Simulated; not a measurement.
## Sn wire along [100], 37 atoms a period, H-terminated: bands along the axis

The cell holds 65 atoms: 37 Sn and 28 H. Its edges and angles: a = 22.121 Å, b = 22.121 Å, c = 6.662 Å, α = 90.0°, β = 90.0°, γ = 90.0°. Vacuum lies along a and b. The structure's axis is c.

* method: DFT PBE, plane waves, PAW; relaxation of a wire's period; PAW set soft_1 (and 1 further level or step)
* program: unnamed code
* settings of one run: cutoff 420 eV, 1×1×13 k-mesh, Fermi-Dirac occupations, smearing width 0.05 eV, PAW set soft 1
* cost: 3 runs, 3.7 h in all on 4 threads of Arm Neoverse V1, shared host (the runs of this entry)
* notes: Values taken over the cell’s volume include its vacuum. The program’s warnings: slots ram shed.
* cell length, PBE: 6.662 Å
* gap, PBE: 1.07 eV

Under PBE the cell's length is 6.66 Å, and a gap of 1.07 eV makes it a semiconductor.

[Hosts, paths, dates, database ids (printed as entryN), source tags and the programs' standing remarks are cut or masked in the printed files.]
